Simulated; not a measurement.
# Scatterers in a linear Tc chain, part 2 of 5

Aim: how strongly do single defects scatter electrons in this chain?

DFT PBEsol, plane waves, PAW; relaxation of a chain's period (the session's first sound run).

So far. Step 2 (Relaxation of atoms and period): The cell's length comes to 2.146 Å with no moment. That is -22 % against the start, more than a small adjustment.

### Step 3. The perfect wire

This step: DFT PBEsol, plane waves, PAW; channels and complex bands of a perfect chain.

At the relaxed period the Bloch states of the perfect chain are found at each energy: those that move forward count the open channels, and those that decay describe how a disturbance dies away inside the wire itself. An energy step of 0.035 eV is under the 0.039 eV that the program asks for its thermal average at 300 K.

Contents of input.yaml:

```yaml
crystal:
  lattice:
    - [7.5, 0.0, 0.0]
    - [0.0, 7.5, 0.0]
    - [0.0, 0.0, 2.1458741383]
  atoms:
    - { symbol: Tc, position: [0.5, 0.5, 0.0] }
kpoints:
  mp_grid: { grid: [1, 1, 38] }
scf:
  occupations: { method: fermi_dirac, width: 0.05 }
hamiltonian:
  xc: pbesol
output:
  transmission:
    e_range: [-2, 2]
    de: 0.035
    kmesh: [1, 1]
    reduced_basis: true
    leads: [[0, 0]]
```

Run with:

```bash
$ dft run input.yaml --threads 4 --pin off --max-ram 8192MiB --backend cpu --events-out ev --progress --plain --runs-dir out
```

Numbers of over 12 decimals in the logs are rounded to 6 here.

What it wrote:

```text
[...]
Crystal: 1 atoms, lattice volume = 120.705 Å³
Basis set: ecut = 500 eV, 3055 PW (Γ)
Bands: 12, of which v1, the nominal top of the filled ones, is band 8 counted from 1 (7 counted from 0)
Symmetry: 16 space group operations
[...]
k-points: 20 of 38
[...]
SCF iter   1: F=—  HF=-5333.918919 eV  |F-HF|=—  |Δ(HF+E_count)|=         —  Δρ=3.39e-2  dr2=3.08e0  ethr=3.10e-3  ⟨swp⟩=6.4  Hψ=1503  notcnv=0
[...]
SCF iter   7: F=-5332.939519 eV  HF=-5332.939519 eV  |F-HF|=2.08e-8  |Δ(HF+E_count)|=   3.55e-7  Δρ=5.49e-6  dr2=2.14e-8  ethr=6.67e-10  ⟨swp⟩=1.4  Hψ=769  notcnv=0
SCF 1 converged in 7 iterations: F = -5332.939519 eV  dr2 = 2.14e-8
[...]
transmission: 3 of 18 steps passed
transmission: 6 of 18 steps passed
[...]
transmission: 18 of 18 steps passed
SCF converged after 7 iterations
Free energy (F): -5332.939519 eV
[...]
Internal energy: -5332.923409 eV  (E = F + TS)
E sigma→0 (E₀):  -5332.931464 eV
Entropy (-TS):   -0.016110 eV (-16.110 meV/atom)
Fermi energy:    -1.583228 eV
[...]
--- Band table (eV; the first three rows and the last of 20) ---
  k-point 0: bands = [... 4 lower, -7.1425, -3.1406, -3.0305, -3.0185, 0.8990, 0.8990, 2.5953, 2.5953]
  k-point 1: bands = [... 4 lower, -7.0679, -3.1186, -3.0178, -3.0059, 0.8421, 0.8421, 2.5848, 2.5848]
  k-point 2: bands = [... 4 lower, -6.8466, -3.0522, -2.9799, -2.9682, 0.6645, 0.6645, 2.5728, 2.5728]
  k-point 19: bands = [... 4 lower, -5.9581, -5.9581, -0.7453, -0.7442, 1.2914, 5.1731, 9.1032, 9.1032]
--- Transmission ---
  basis      : 593 plane waves across, 3 finite elements along
  points     : 1, standing for a mesh of 1 x 1
  filling    : by the input's occupations and mesh, since the crystals that have channels conduct as metals do. If one of these is a semiconductor, that mesh has misplaced its level
  energies   : 115 from -2.000000 to 1.990000 eV about the Fermi level, 0.035000 eV apart; the leads are filled to 0.000000 eV, and channels, transmission and decay are at -0.005000 eV
  crystal 0  : Tc1, at the sites [0, 0], period 2.1459 Å: whole cells are its period
    offset         : up to 0.0000 Å between an atom of the period and one for which it stands
    filled         : 5.0 meV under the level at which it is neutral
    channels       : 6.000000e0 a spin
    conductance    : 8.2646e14 S/m² at 300 K; may be off by some 0.0 % by where its bands' edges are placed, 0.0 % from the distance to neutral
```

Elapsed: 11 s, on 4 threads of Arm Neoverse V1, shared host; peak memory 0.46 GiB; 36 s of CPU time.

Reading the cycles: dr2 is the Hartree energy of the density residual (eV), the measure of convergence; HF is the Harris–Foulkes estimate of the energy, which meets the free energy F at convergence.

This step gave:

| Quantity | Value |
| --- | --- |
| energy at zero smearing | -5332.9315 eV |
| channels at the energy nearest the Fermi level, one spin | 6 |
| conductance of the lead as this run defines it | 6.000 G₀ |
| band gap | 0 eV |

Open channels of the lead, one spin against energy, zero at the Fermi level:

```csv
energy (eV),"open channels of the lead, one spin"
-2.000,3
-1.895,3
-1.790,3
-1.685,3
-1.615,3
-1.510,4
-1.405,6
-1.300,6
-1.195,6
-1.090,6
-0.985,6
-0.915,6
-0.810,6
-0.705,6
-0.600,6
-0.495,6
-0.390,6
-0.285,6
-0.215,6
-0.110,6
-0.005,6
0.100,6
0.205,6
0.310,6
0.415,6
0.485,6
0.590,6
0.695,6
0.800,6
0.905,4
1.010,4
1.115,4
1.185,4
1.290,4
1.395,4
1.500,4
1.605,4
1.710,4
1.815,4
1.885,4
```

The slowest values at each energy, most degenerate partners merged, listed up to 1.5 1/Å. Table of Im kz of the slowest decaying states by energy, zero at the Fermi level:

```csv
energy (eV),decay 1 (Å⁻¹),decay 2 (Å⁻¹),decay 3 (Å⁻¹),decay 4 (Å⁻¹)
-2.0000,0.348,0.497,0.504,1.23
-1.7550,0.232,0.374,0.383,1.21
-1.5100,0.171,0.187,1.18,1.28
-1.2650,1.15,1.26,1.39,-
-0.9850,1.12,1.23,1.36,-
-0.7400,1.09,1.20,1.34,-
-0.4950,1.06,1.17,1.31,1.48
-0.2500,1.03,1.14,1.29,1.46
-0.0050,0.995,1.12,1.26,1.44
0.2400,0.961,1.09,1.23,1.41
0.4850,0.926,1.06,1.21,1.39
0.7650,0.884,1.02,1.17,1.36
1.0100,0.223,0.223,0.846,0.987
1.2550,0.338,0.338,0.805,0.953
1.5000,0.416,0.416,0.762,0.918
1.7450,0.476,0.476,0.717,0.882
```

By hand: the program gives 8.2646 × 10^14 S/m² over the cell's cross-section of 56.25 Å² = 5.625 × 10^-19 m², so one cell conducts 4.649 × 10^-4 S. Divided by G0 = 2e²/h = 7.748 × 10^-5 S this is 6.00 G0, a resistance of 2.15 kΩ.

At the computed energy nearest the Fermi level there are 6 channels a spin, and the thermal average gives 6.00 G₀.

### Step 4. Relaxation of the scattering region, 14 atoms, spin collinear, defect CO placed at the side, top site

This step: DFT PBEsol, plane waves, PAW; relaxation of a junction in a chain, ends held.

System of this step: linear Tc chain, CO placed at the side, top site. The cell holds 14 atoms: 12 Tc, 1 C and 1 O. Cell: a = 7.500 Å, b = 7.500 Å, c = 25.750 Å, α = 90.0°, β = 90.0°, γ = 90.0°. Regions: held atoms, 7 atoms (7 Tc); free atoms, 7 atoms (5 Tc, 1 C and 1 O). Vacuum lies along a and b. The structure's axis is c.

7 atoms at the defect are free to relax, while 7 stay where the perfect chain has them, so that the ends still repeat as a lead.

Contents of input.yaml:

```yaml
crystal:
  lattice:
    - [7.5, 0.0, 0.0]
    - [0.0, 7.5, 0.0]
    - [0.0, 0.0, 25.7504896594]
  atoms:
    - { symbol: Tc, position: [0.5, 0.5, 0.0] }
    - { symbol: Tc, position: [0.5, 0.5, 0.083333333] }
    - { symbol: Tc, position: [0.5, 0.5, 0.166666667] }
    - { symbol: Tc, position: [0.5, 0.5, 0.25] }
    - { symbol: Tc, position: [0.5, 0.5, 0.333333333] }
    - { symbol: Tc, position: [0.5, 0.5, 0.416666667] }
    - { symbol: Tc, position: [0.5, 0.5, 0.5] }
    - { symbol: Tc, position: [0.5, 0.5, 0.583333333] }
    - { symbol: Tc, position: [0.5, 0.5, 0.666666667] }
    - { symbol: Tc, position: [0.5, 0.5, 0.75] }
    - { symbol: Tc, position: [0.5, 0.5, 0.833333333] }
    - { symbol: Tc, position: [0.5, 0.5, 0.916666667] }
    - { symbol: C, position: [0.5, 0.788413333, 0.5] }
    - { symbol: O, position: [0.5, 0.941746667, 0.5], spin: 0.3 }
magnetization:
  spin_polarized: true
kpoints:
  mp_grid: { grid: [1, 1, 3] }
scf:
  occupations: { method: fermi_dirac, width: 0.05 }
hamiltonian:
  xc: pbesol
relax:
  constraints: [{ sites: [0, 1, 2, 3, 9, 10, 11] }]
  f_tol: 0.03
  max_steps: 40
```

What it wrote:

```text
[...]
Crystal: 14 atoms, lattice volume = 1448.465 Å³
Basis set: ecut = 500 eV, 36813 PW (Γ), exchange–correlation on 120×120×384 points (8 copies of the dense FFT grid, shifted against one another)
Bands: 115, of which v1, the nominal top of the filled ones, is band 95 counted from 1 (94 counted from 0)
Symmetry: 4 space group operations
[...]
k-points: 2 of 3
[...]
Starting moments: Σ|m| = 0.3 μB on 1 of 14 sites
[...]
SCF iter   1: F=—  HF=-64811.549059 eV  |F-HF|=—  |Δ(HF+E_count)|=         —  Δρ=1.89e-2 (↑1.85e-2 ↓1.89e-2)  dr2=4.30e1  dr2_m=4.87e-2  M=0.016 μB ∫|m|=0.102 μB  β_m=0.30  ethr=3.10e-3  ⟨swp⟩=5.5  Hψ=1768  notcnv=0
[...]
SCF iter  47: F=-64802.711459 eV  HF=-64802.711463 eV  |F-HF|=3.50e-6  |Δ(HF+E_count)|=   2.33e-5  Δρ=1.22e-5 (↑1.22e-5 ↓6.31e-6)  dr2=4.57e-6  dr2_m=7.28e-7  M=-1.739 μB ∫|m|=14.013 μB  ethr=3.43e-10  ⟨swp⟩=4.0  Hψ=1425  notcnv=0
at 19 of the mixer's solves, the last at iteration 39, it left a direction of its history that read negative out of its fit and stepped the other way along it
SCF 1 converged in 47 iterations: F = -64802.711459 eV  dr2 = 4.57e-6
[...]
relax step   1: F+E_penalty+E_count = -64802.71145913 eV  Δ(F+E_penalty+E_count) = +0.000e0 eV  max|allowed force component| = 3.225e0 eV/Å  Δτ_max = 0.0000 Å  (47 SCF iters, dr2 threshold 2.25e-5 eV, accepted)
[...]
Starting moments: Σ|m| = 0.3 μB on 1 of 14 sites; this step starts from the density that it was given
[...]
SCF iter   8: F=-64803.487026 eV  HF=-64803.487103 eV  |F-HF|=7.66e-5  |Δ(HF+E_count)|=   7.43e-5  Δρ=3.60e-5 (↑3.60e-5 ↓3.47e-5)  dr2=8.85e-5  dr2_m=2.58e-6  M=-2.191 μB ∫|m|=14.148 μB  ethr=5.26e-8  ⟨swp⟩=3.0  Hψ=1558  notcnv=0
SCF 2 converged in 8 iterations: F = -64803.487026 eV  dr2 = 8.85e-5
[...]
relax step   2: F+E_penalty+E_count = -64803.48702609 eV  Δ(F+E_penalty+E_count) = -7.756e-1 eV  max|allowed force component| = 1.782e0 eV/Å  Δτ_max = 0.1920 Å  (8 SCF iters, dr2 threshold 1.00e-4 eV, accepted)
SCF iter   1: F=—  HF=-64803.537269 eV  |F-HF|=—  |Δ(HF+E_count)|=         —  Δρ=1.92e-3 (↑1.92e-3 ↓1.84e-3)  dr2=1.72e-1  dr2_m=2.65e-2  M=-2.235 μB ∫|m|=13.995 μB  β_m=0.30  ethr=5.22e-4  ⟨swp⟩=4.0  Hψ=939  notcnv=0
[...]
SCF iter   8: F=-64803.535132 eV  HF=-64803.535147 eV  |F-HF|=1.50e-5  |Δ(HF+E_count)|=   2.08e-7  Δρ=1.41e-5 (↑1.41e-5 ↓1.31e-5)  dr2=1.81e-5  dr2_m=7.10e-7  M=-2.258 μB ∫|m|=13.910 μB  ethr=5.26e-8  ⟨swp⟩=2.0  Hψ=1319  notcnv=0
SCF 3 converged in 8 iterations: F = -64803.535132 eV  dr2 = 1.81e-5
relax step   3: F+E_penalty+E_count = -64803.53513164 eV  Δ(F+E_penalty+E_count) = -4.811e-2 eV  max|allowed force component| = 3.600e-1 eV/Å  Δτ_max = 0.0481 Å  (8 SCF iters, dr2 threshold 1.00e-4 eV, accepted)
[... from here on, the SCF cycles and remarks between the steps are left out ...]
relax step   4: F+E_penalty+E_count = -64803.55408130 eV  Δ(F+E_penalty+E_count) = -1.895e-2 eV  max|allowed force component| = 2.823e-1 eV/Å  Δτ_max = 0.0331 Å  (7 SCF iters, dr2 threshold 8.10e-6 eV, accepted)
relax step   5: F+E_penalty+E_count = -64803.59443631 eV  Δ(F+E_penalty+E_count) = -4.036e-2 eV  max|allowed force component| = 4.563e-1 eV/Å  Δτ_max = 0.0658 Å  (9 SCF iters, dr2 threshold 4.98e-6 eV, accepted)
relax step   6: F+E_penalty+E_count = -64803.82490102 eV  Δ(F+E_penalty+E_count) = -2.305e-1 eV  max|allowed force component| = 5.909e-1 eV/Å  Δτ_max = 0.1947 Å  (11 SCF iters, dr2 threshold 1.00e-4 eV, accepted)
relax step   7: F+E_penalty+E_count = -64804.09707676 eV  Δ(F+E_penalty+E_count) = -2.722e-1 eV  max|allowed force component| = 7.692e-1 eV/Å  Δτ_max = 0.1909 Å  (10 SCF iters, dr2 threshold 1.00e-4 eV, accepted)
relax step   8: F+E_penalty+E_count = -64804.33138116 eV  Δ(F+E_penalty+E_count) = -2.343e-1 eV  max|allowed force component| = 1.166e0 eV/Å  Δτ_max = 0.1950 Å  (14 SCF iters, dr2 threshold 1.00e-4 eV, accepted)
relax step   9: F+E_penalty+E_count = -64804.61924239 eV  Δ(F+E_penalty+E_count) = -2.879e-1 eV  max|allowed force component| = 2.022e0 eV/Å  Δτ_max = 0.1950 Å  (16 SCF iters, dr2 threshold 1.00e-4 eV, accepted)
relax step  10: F+E_penalty+E_count = -64805.05767021 eV  Δ(F+E_penalty+E_count) = -4.384e-1 eV  max|allowed force component| = 2.035e0 eV/Å  Δτ_max = 0.1945 Å  (14 SCF iters, dr2 threshold 1.00e-4 eV, accepted)
relax step  11: F+E_penalty+E_count = -64805.46306316 eV  Δ(F+E_penalty+E_count) = -4.054e-1 eV  max|allowed force component| = 1.390e0 eV/Å  Δτ_max = 0.1947 Å  (9 SCF iters, dr2 threshold 1.00e-4 eV, accepted)
relax step  12: F+E_penalty+E_count = -64805.75204712 eV  Δ(F+E_penalty+E_count) = -2.890e-1 eV  max|allowed force component| = 9.018e-1 eV/Å  Δτ_max = 0.1978 Å  (11 SCF iters, dr2 threshold 1.00e-4 eV, accepted)
relax step  13: F+E_penalty+E_count = -64805.85120256 eV  Δ(F+E_penalty+E_count) = -9.916e-2 eV  max|allowed force component| = 3.132e-1 eV/Å  Δτ_max = 0.2000 Å  (9 SCF iters, dr2 threshold 1.00e-4 eV, accepted)
relax step  14: F+E_penalty+E_count = -64805.85152876 eV  Δ(F+E_penalty+E_count) = -3.262e-4 eV  max|allowed force component| = 2.691e-1 eV/Å  Δτ_max = 0.0961 Å  (12 SCF iters, dr2 threshold 1.18e-5 eV, accepted)
relax step  15: F+E_penalty+E_count = -64805.87169069 eV  Δ(F+E_penalty+E_count) = -2.016e-2 eV  max|allowed force component| = 1.651e-1 eV/Å  Δτ_max = 0.0840 Å  (13 SCF iters, dr2 threshold 8.74e-6 eV, accepted)
relax step  16: F+E_penalty+E_count = -64805.87211520 eV  Δ(F+E_penalty+E_count) = -4.245e-4 eV  max|allowed force component| = 5.639e-2 eV/Å  Δτ_max = 0.0181 Å  (6 SCF iters, dr2 threshold 1.03e-5 eV, accepted)
SCF iter   1: F=—  HF=-64805.871153 eV  |F-HF|=—  |Δ(HF+E_count)|=         —  Δρ=2.91e-4 (↑2.91e-4 ↓2.69e-4)  dr2=7.93e-3  dr2_m=4.44e-5  M=-2.618 μB ∫|m|=10.615 μB  β_m=0.65  ethr=3.52e-5  ⟨swp⟩=2.2  Hψ=843  notcnv=0  defer=4
[...]
SCF iter  11: F=-64805.872186 eV  HF=-64805.872186 eV  |F-HF|=2.51e-8  |Δ(HF+E_count)|=   1.73e-8  Δρ=1.06e-6 (↑8.35e-7 ↓1.06e-6)  dr2=3.49e-8  dr2_m=7.90e-9  M=-2.608 μB ∫|m|=10.640 μB  ethr=5.26e-11  ⟨swp⟩=2.2  Hψ=1560  notcnv=0
SCF 17 converged in 11 iterations: F = -64805.872186 eV  dr2 = 3.49e-8
relax step  17: F+E_penalty+E_count = -64805.87218637 eV  Δ(F+E_penalty+E_count) = -7.117e-5 eV  max|allowed force component| = 1.605e-2 eV/Å  Δτ_max = 0.0073 Å  (11 SCF iters, accepted)
NSCF: frozen V_eff on 2 k-points
the band table was solved once a step of the walk had ended and its energy, with any forces and stress, was formed, with the checks that follow a solve (1980 applications of the Hamiltonian). They found nothing against the state; the energy, forces and stress were not computed again (output.eigenvalues in the input reference)
an SCF from ferrimagnetic starting moments (-2.00, 2.00, 0.00, -1.50, -2.00, 0.00, 0.00, 0.00, 2.00, -1.50, 0.00, 2.00, 0.00, 0.30 Bohr magnetons, atom by atom) was not made, so that it is not known whether that order lies lower: the deck asks for what bars it, or types moments that do (magnetization.spin_polarized, in the input reference, names some of the keys), or the run goes by scf.lower_state_search: light, the default, which as a rule tries one only behind a close that has lost an order of both signs, or on which an open d or half-filled 4f shell of a PAW file has lost a moment that was set nearer to Hund's than to what is left; [rest of the remark cut]
SCF converged after 11 iterations
Magnetization: -2.6081 μB (93.6960 up, 96.3040 down)
Absolute magnetization: 10.6543 μB (∫|ρ↑−ρ↓|, with the PAW one-centre terms)
[...]
Per-site moments (μB) at R_I (Å): [(-0.979379, 0.885173), (0.557503, 0.885173), (0.246773, 0.885173), (-1.314530, 0.885173), (0.341427, 0.825360), (0.029173, 0.825360), (-0.190910, 0.744636), (0.029173, 0.825360), (0.341427, 0.825360), (-1.314530, 0.885173), (0.246773, 0.885173), (0.557503, 0.885173), (0.00452293, 0.493593), (-0.00319753, 0.493593)]
Free energy (F): -64805.872186 eV
[...]
Internal energy: -64805.735176 eV  (E = F + TS)
E sigma→0 (E₀):  -64805.803681 eV
Entropy (-TS):   -0.137010 eV (-9.786 meV/atom)
Fermi energy:    -1.176810 eV
[...]
--- Forces (eV/Å), atoms counted from 1 ---
  atom   1  Tc     0.00000000    -0.02068585     0.00000000
  atom   2  Tc     0.00000000     0.02762292    -0.07412096
  atom   3  Tc     0.00000000    -0.09486344     2.18815724
  atom   4  Tc     0.00000000     0.07826507    -0.42717576
  atom   5  Tc     0.00000000     0.00021265    -0.00094604
  atom   6  Tc     0.00000000    -0.00150710     0.00138582
  atom   7  Tc     0.00000000     0.01114363     0.00000000
  atom   8  Tc     0.00000000    -0.00150710    -0.00138582
  atom   9  Tc     0.00000000     0.00021265     0.00094604
  atom  10  Tc     0.00000000     0.07826507     0.42717576
  atom  11  Tc     0.00000000    -0.09486344    -2.18815724
  atom  12  Tc     0.00000000     0.02762292     0.07412096
  atom  13  C      0.00000000    -0.01605482     0.00000000
  atom  14  O      0.00000000     0.00615725     0.00000000
  max |Σ_I F_I| component: 2.04e-5 eV/Å
--- Band table (eV) ---
  k-point 0 ↑: bands = [... 91 lower, -1.3397, -1.2836, -1.1197, -0.9800, -0.9256, -0.9112, -0.6330, -0.6310, ... 16 higher]
  k-point 1 ↑: bands = [... 91 lower, -1.3391, -1.3069, -1.2999, -1.1022, -0.9628, -0.8031, -0.5945, -0.5834, ... 16 higher]
  k-point 0 ↓: bands = [... 91 lower, -1.5187, -1.4147, -1.2893, -1.2880, -1.1797, -1.0446, -0.9749, -0.9595, ... 16 higher]
  k-point 1 ↓: bands = [... 91 lower, -1.5216, -1.3973, -1.3704, -1.3243, -1.2877, -1.2858, -1.0120, -0.7743, ... 16 higher]
--- Relaxed structure (17 steps of the walk, 17 accepted, 0 SCFs on fresh bases) ---
  F+E_penalty+E_count = -64805.87218637 eV   max|allowed force component| = 1.605e-2 eV/Å
  atoms:
    - { symbol: Tc, position: [0.5, 0.5, 0.0] }
    - { symbol: Tc, position: [0.5, 0.5, 0.083333333] }
    - { symbol: Tc, position: [0.5, 0.5, 0.166666667] }
    - { symbol: Tc, position: [0.5, 0.5, 0.25] }
    - { symbol: Tc, position: [0.5, 0.401387, 0.350554] }
    - { symbol: Tc, position: [0.5, 0.580519, 0.408135] }
    - { symbol: Tc, position: [0.5, 0.473105, 0.5] }
    - { symbol: Tc, position: [0.5, 0.580519, 0.591865] }
    - { symbol: Tc, position: [0.5, 0.401387, 0.649446] }
    - { symbol: Tc, position: [0.5, 0.5, 0.75] }
    - { symbol: Tc, position: [0.5, 0.5, 0.833333333] }
    - { symbol: Tc, position: [0.5, 0.5, 0.916666667] }
    - { symbol: C, position: [0.5, 0.713796, 0.5] }
    - { symbol: O, position: [0.5, 0.873341, 0.5] }
```

Wall time 17 min (4 threads); peak memory 4 GiB.

Relaxation path:

```csv
step,energy less that of the first step (eV),largest force component (eV/Å)
1,0.0000,3.2246
2,-0.7756,1.7819
3,-0.8237,0.3600
4,-0.8426,0.2823
5,-0.8830,0.4563
6,-1.1134,0.5909
7,-1.3856,0.7692
8,-1.6199,1.1662
9,-1.9078,2.0218
10,-2.3462,2.0349
11,-2.7516,1.3904
12,-3.0406,0.9018
13,-3.1397,0.3132
14,-3.1401,0.2691
15,-3.1602,0.1651
16,-3.1607,0.0564
17,-3.1607,0.0161
```

The run keeps the 4 symmetry operations that it works with, so distortions that break them were not tested.

The atoms that moved most (Å):

```csv
atom,dx,dy,dz,length
Tc5,0.000,-0.740,0.443,0.862
Tc9,0.000,-0.740,-0.443,0.862
Tc8,0.000,0.604,0.220,0.643
Tc6,0.000,0.604,-0.220,0.643
C13,0.000,-0.560,0.000,0.560
O14,0.000,-0.513,0.000,0.513
Tc7,0.000,-0.202,0.000,0.202
```

The relaxed structure:

```cif
data_structure
_symmetry_space_group_name_H-M 'P 1'
_symmetry_Int_Tables_number 1
_cell_length_a 7.5000
_cell_length_b 7.5000
_cell_length_c 25.7505
_cell_angle_alpha 90.000
_cell_angle_beta 90.000
_cell_angle_gamma 90.000
_cell_volume 1448.47
loop_
_atom_site_label
_atom_site_type_symbol
_atom_site_fract_x
_atom_site_fract_y
_atom_site_fract_z
_atom_site_occupancy
Tc1 Tc 0.50000 0.50000 0.00000 1
Tc2 Tc 0.50000 0.50000 0.08333 1
Tc3 Tc 0.50000 0.50000 0.16667 1
Tc4 Tc 0.50000 0.50000 0.25000 1
Tc5 Tc 0.50000 0.40139 0.35055 1
Tc6 Tc 0.50000 0.58052 0.40814 1
Tc7 Tc 0.50000 0.47311 0.50000 1
Tc8 Tc 0.50000 0.58052 0.59186 1
Tc9 Tc 0.50000 0.40139 0.64945 1
Tc10 Tc 0.50000 0.50000 0.75000 1
Tc11 Tc 0.50000 0.50000 0.83333 1
Tc12 Tc 0.50000 0.50000 0.91667 1
C13 C 0.50000 0.71380 0.50000 1
O14 O 0.50000 0.87334 0.50000 1
```

This step gave:

* energy at zero smearing: -64805.8037 eV
* total moment: -2.608 μB
* absolute moment: 10.65 μB

Site moment by atom:

```csv
atom,site moment (μB)
Tc1,-0.98
Tc2,0.56
Tc3,0.25
Tc4,-1.31
Tc5,0.34
Tc6,0.03
Tc7,-0.19
Tc8,0.03
Tc9,0.34
Tc10,-1.31
Tc11,0.25
Tc12,0.56
C13,0.00
O14,0.00
```

The largest force component on a free atom ends at 0.016 eV/Å, under the limit of 0.03. C ends nearest to O at 1.20 Å, Tc at 1.81 Å, Tc at 2.57 Å and Tc at 2.57 Å. 4 atoms of the wire itself, hydrogen apart, moved by over 0.45 Å, up to 0.86 Å.

[end of part 2 of 5]

[Logs are printed without paths, hosts, clocks, repeated set-up lines and the standing remarks that a program may print on its own settings, such as how far it seeks lower states.]

[Hosts, paths, dates, database ids (printed as entryN), source tags and the programs' standing remarks are cut or masked in the printed files.]
